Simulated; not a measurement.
Records of electronic-structure calculations.

**Vibrations at V_Ga-H3 in GaP (F-43m)**

The cell holds 66 atoms: 31 Ga, 32 P and 3 H. Cell: a = 11.012 Å, b = 11.012 Å, c = 11.012 Å, α = 90.0°, β = 90.0°, γ = 90.0°. It derives from GaP (space group F-43m). Nearest the centre at fractional (0.500, 0.500, 0.500): H64 at 1.21 Å, H65 at 1.21 Å, H66 at 1.21 Å, P53 at 2.21 Å, P8 at 2.62 Å, P31 at 2.62 Å, P46 at 2.62 Å, Ga50 at 3.82 Å.

- method: plane-wave PAW DFT, PBE; finite-displacement force constants among the atoms nearest to a defect, the others at rest
- program: unnamed code
- settings: cutoff 420 eV, 1×1×1 k-mesh, smearing width 0.01 eV, host energy dense -2269.78 eV/atom, host miss at planned k 0.0761652 eV/atom, planned k 1x1x1 Gamma-centred, sites displaced 7, cell from the host's, relaxed in a run of its own
- cost: 1 run, 8.4 min in all on 4 threads of Arm Neoverse V1, shared host (the runs of this entry)
- notes: One k-point samples the zone, so gaps and level spacings can miss the band edges. Limits: harmonic modes at zero temperature, the far atoms held, one cell of 66 atoms sampled at the zone centre, and PBE’s own bond lengths, which move frequencies by a few per cent.
- atoms displaced: 7
- highest modes: 2383, 2367, 2366, 652 (2 modes) cm⁻¹
- highest mode lies on: 3 H atoms, share 0.97

The highest mode among the displaced atoms lies at 2383 cm⁻¹, with a share of 0.97 on 3 H atoms. More than 3 % above the host's highest zone-centre mode (379 cm⁻¹, from a linear-response run of the host's unit cell, which may be at another functional or a lower cutoff, so it is good to some per cent) lie 2383 cm⁻¹ (3 H atoms), 2367 cm⁻¹ (3 H atoms), 2366 cm⁻¹ (3 H atoms), 652 cm⁻¹ (2 modes, 3 H atoms), 610 cm⁻¹ (3 H atoms), 595 cm⁻¹ (3 H atoms) and 2 more. A mode above the host's spectrum can't spread into the crystal, and holding atoms can only lower the highest mode, so that one is local unless the host has higher modes off the zone centre.

[Hosts, paths, dates, database ids (printed as entryN), source tags and the programs' standing remarks are cut or masked in the printed files.]
